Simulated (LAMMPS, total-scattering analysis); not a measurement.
# Bridging oxygens and Qⁿ classes of the glass 95 SiO₂ – 4 Cr₂O₃ – 1 Li₂O, counted from its composition

The viscosity of a silicate melt and the durability of its glass depend strongly on how many Si–O–Si bridges hold the network together. For a silica glass with a little chromium and lithium oxide (95 SiO₂ – 4 Cr₂O₃ – 1 Li₂O, in mol %), we ask how much of that connectivity follows from the composition alone, and whether a glass quenched from the melt in a simulation agrees.

## Counting bonds

Let $T$ be the number of network formers, here silicon only. The first approximation is that every former has exactly four oxygen neighbours, which gives $4T$ former–oxygen bonds. The second is that every oxygen binds either two formers (bridging, BO) or one (non-bridging, NBO). Counting atoms and bonds,

$$N_{BO}+N_{NBO}=N_O,\qquad 2N_{BO}+N_{NBO}=4T,$$

and therefore

$$N_{NBO}=2N_O-4T,\qquad \bar n=4-\frac{N_{NBO}}{T},$$

where $\bar n$ is the mean number of bridges on a tetrahedron. With the usual ionic charges, neutrality makes $2N_O-4T$ equal to the total charge of the modifier cations. Each Cr³⁺ thus creates three non-bridging oxygens and each Li⁺ one.

If $N_0$ free oxygens bind no former and $N_3$ triclusters bind three, the same two counts give

$$N_1+2N_0-N_3=2N_O-4T.$$

The mean does not fix the shares $Q^n$ of tetrahedra with $n$ bridges. That takes a third assumption, and there are two simple choices. If each corner bridges independently with probability $p=\bar n/4$,

$$Q^n=\binom{4}{n}p^n(1-p)^{4-n}.$$

If non-bridging oxygens avoid sharing a tetrahedron as far as possible, only the two classes next to $\bar n$ occur. For $\bar n$ between 3 and 4 this means $Q^4=\bar n-3$.

## The numbers for this glass

| quantity | symbol | value | unit | origin |
| --- | --- | --- | --- | --- |
| atoms of Si in the cell | $N_{Si}$ | 185 | – | from the composition of the simulated cell |
| atoms of O in the cell | $N_{O}$ | 395 | – | from the composition of the simulated cell |
| share of free oxygens | $f_0$ | 0 | % | computed [1] |
| share of oxygens with three formers | $f_3$ | 0 | % | computed [1] |

[1] Computed: LAMMPS, classical molecular dynamics, Morse and Coulomb pair potential with partial charges (Pedone and co-workers, 2006).

With $T=N_{Si}=185$,

$$N_{NBO}=2\times395-4\times185=50.$$

This leaves $395-50=345$ bridging oxygens. The cell holds eight Cr₂O₃ units and one Li₂O unit, whose cation charges, $8\times6+2$, add up to the same 50. Rounding to whole units has left it with about half the nominal lithium; the full share would add only about two non-bridging oxygens. The non-bridging share is

$$f_{NBO}=100\times\frac{50}{395}=12.7\ \%.$$

The simulated glass has neither free oxygens nor triclusters, so the corrected share is unchanged:

$$f_1'=12.7-2\times0+0=12.7\ \%.$$

For the tetrahedra,

$$\frac{N_{NBO}}{T}=\frac{50}{185}=0.270,\qquad \bar n=4-0.270=3.73,\qquad p=\frac{3.73}{4}=0.932,$$

where the last quotient, 0.9325, is cut to three figures. The two models then give

$$Q^4_{rand}=100\times0.932^4=75.5\ \%,\qquad Q^4_{bin}=100\times(3.73-3)=73.0\ \%.$$

Connectivity can also be expressed as mechanical constraints. An atom with $r\ge2$ bonds contributes $r/2$ stretching and $2r-3$ angular constraints, which makes 7 for silicon and 2 for a bridging oxygen. A non-bridging oxygen has no angle of its own and contributes ½. Per atom of the network,

$$n_c=\frac{7\times185+2\times345+50/2}{185+395}=3.47.$$

This lies above the rigidity threshold of three, but the verdict is not secure. The Si–O–Si angle is soft in silica and is often taken as no constraint at all. Dropping it removes one constraint for each bridging oxygen, or $345/580\approx0.6$ per atom, which is more than the surplus, $3.47-3\approx0.5$. The constraints of the modifier ions, left out here, would act the other way.

| step | symbol | value | unit |
| --- | --- | --- | --- |
| network formers | $T$ | 185.0 | – |
| non-bridging oxygens | $N_{NBO}$ | 50.00 | – |
| share of the oxygens that are non-bridging | $f_{NBO}$ | 12.7 | % |
| non-bridging oxygens a tetrahedron | $NBO/T$ | 0.270 | – |
| mean number of bridges a tetrahedron | $\bar n$ | 3.73 | – |
| probability that a corner bridges | $p$ | 0.932 | – |
| share of Q4, random model | $Q^4_{rand}$ | 75.5 | % |
| share of Q4, two-class model | $Q^4_{bin}$ | 73.0 | % |
| constraints an atom of the network (formers and oxygens): 7 a tetrahedral atom, 2 a bridging, ½ a non-bridging oxygen | $n_c$ | 3.47 | – |
| non-bridging share allowed for free oxygens and triclusters | $f_1'$ | 12.7 | % |

## Against the simulated glass

The reference is classical molecular dynamics with a fitted pair potential, neither an electronic-structure calculation nor a measurement. Bonds are counted within a cutoff at the first minimum of each pair function.

Oxygens by number of formers bound, simulated glass (computed: LAMMPS, classical molecular dynamics, Morse and Coulomb pair potential with partial charges (Pedone and co-workers, 2006)):

| formers bound | share (%) |
| --- | --- |
| 0 | 0 |
| 1 | 12.7 |
| 2 | 87.3 |
| 3 or more | 0 |

Qⁿ classes over all tetrahedra, simulated glass (computed: LAMMPS, classical molecular dynamics, Morse and Coulomb pair potential with partial charges (Pedone and co-workers, 2006)):

| n | share (%) |
| --- | --- |
| 0 | 0 |
| 1 | 0 |
| 2 | 3.20 |
| 3 | 20.5 |
| 4 | 76.2 |

| quantity | by hand | reference | unit | hand value less reference |
| --- | --- | --- | --- | --- |
| share of non-bridging oxygens | 12.7 | 12.7 (a) | % | 0 |
| the same with free oxygens and triclusters counted | 12.7 | 12.7 (a) | % | 0 |
| mean number of bridges | 3.73 | 3.73 (a) | – | 0 |
| share of Q4, random model | 75.5 | 76.2 (a) | % | −0.70 |
| share of Q4, two-class model | 73.0 | 76.2 (a) | % | −3.2 |

(a) Full calculation, as in [1].

The agreement in the non-bridging share and in $\bar n$ is bookkeeping. Once the simulated oxygens all bind one or two silicons, and silicon has four neighbours on average, no other value is possible. What the simulation supports is those premises, and the potential itself favours fourfold silicon.

The $Q^n$ shares carry independent information. Combining $\sum_n Q^n=1$ with $\sum_n nQ^n=\bar n$ gives, with shares as fractions,

$$Q^4-(\bar n-3)=Q^2+2Q^1+3Q^0.$$

The miss of the two-class model, 3.2 percentage points, is therefore the simulated share of $Q^2$, about six tetrahedra in the cell. Strict avoidance allows none, so it does not hold in this simulated glass. The random model expects an excess of $75.5-73.0=2.5$ points, or four to five tetrahedra. A count this small scatters by about two, so the simulated glass is compatible with the random model. A weak tendency to avoid or to cluster could not be seen in a cell of this size. The cooling matters too: the simulated melt was quenched many orders of magnitude faster than a laboratory glass. So fast a quench freezes in the disorder of a hot melt and favours random shares. The comparison does not show that a slowly cooled glass would follow the random model.

## What depends on chromium

Chromium oxide supplies nearly all the non-bridging oxygens: each Cr₂O₃ unit creates six and each Li₂O unit two, and the cell holds eight of the former and one of the latter. Both the count and the analysis of the simulation treat chromium as a modifier, so their agreement cannot test that choice. In the simulated glass every oxygen called non-bridging here is bonded to at least one chromium ion, but that does not decide the matter either, because any modifier gathers non-bridging oxygens around itself.

Counting chromium as a fourfold former would change the result qualitatively. Each Cr³⁺ would bring three charges but require four bonds, a net loss of one, while each Li⁺ restores only one. With chromium ions far more numerous than lithium, $2N_O-4T$ would become negative, and triclusters would be needed. This is a limiting case, since chromium in the simulated glass has about five oxygen neighbours on average. Even that is probably too few: Cr³⁺ in oxide glasses prefers octahedral surroundings, largely because of its d electrons, and a pair potential has no term for this. The low coordination is therefore no evidence that chromium acts as a former, and the way non-bridging oxygens group around it, which affects the $Q^n$ shares, may be distorted as well.

The dissolved amount matters as well. Chromium oxide dissolves so poorly in silica-rich melts that most of the amount assumed here would probably remain as crystals. The simulation leaves no time for crystals to separate and keeps all of it in the glass. Even if only a tenth stayed out, $N_{NBO}$ would fall by roughly a tenth and the $Q^4$ share would rise by two to three points, as much as the two models differ. With half of it out, four of the eight units, $N_{NBO}$ would be $50-4\times6=26$, and the $Q^4$ share would rise by several times that difference. A measured $Q^4$ share could by itself separate the models only if the composition of the glass itself, without the crystals, were well known.

## Range of validity

From the composition, then, 345 of the 395 oxygens can bridge, a tetrahedron has 3.73 bridges on average, and about three quarters of the tetrahedra are fully linked. This holds for the simulated glass, with chromium counted as a modifier and all of its oxide dissolved. A real melt of this composition would probably dissolve much less, and its glass would then be more fully linked.

- **Composition:** the simple count needs $2T\le N_O\le4T$. Below this range triclusters, or formers with fewer than four oxygens, must appear; above it, free oxygens or formers with more than four. The oxides must also dissolve completely, which is unlikely for this much chromium oxide.
- **Pressure and temperature:** the count suits a glass near ambient pressure. Strong compression produces five- and sixfold silicon, and in a hot melt such neighbours occur in passing; the actual coordination numbers must then replace the four.
- **Order:** the binomial law holds when the energy gained by arranging non-bridging oxygens is small compared with the thermal energy at which the structure froze. Slower cooling gives such preferences more effect, and the shares then follow from equilibria between the $Q^n$ classes. The very fast quench of the simulation leaves this case untested.
- **Oxidation state:** the count assumes Cr³⁺. Strongly oxidising melts can form Cr⁶⁺, which has its own tetrahedra of oxygen, and both the oxygen content and the list of formers must then be revised.

Measured cost of a run of the study that this comes from (LAMMPS, dynamics of 23948 steps in all, Li2Cr16Si185O395, 598 atoms): 69 s on 1 thread of Arm Neoverse V2, shared host.
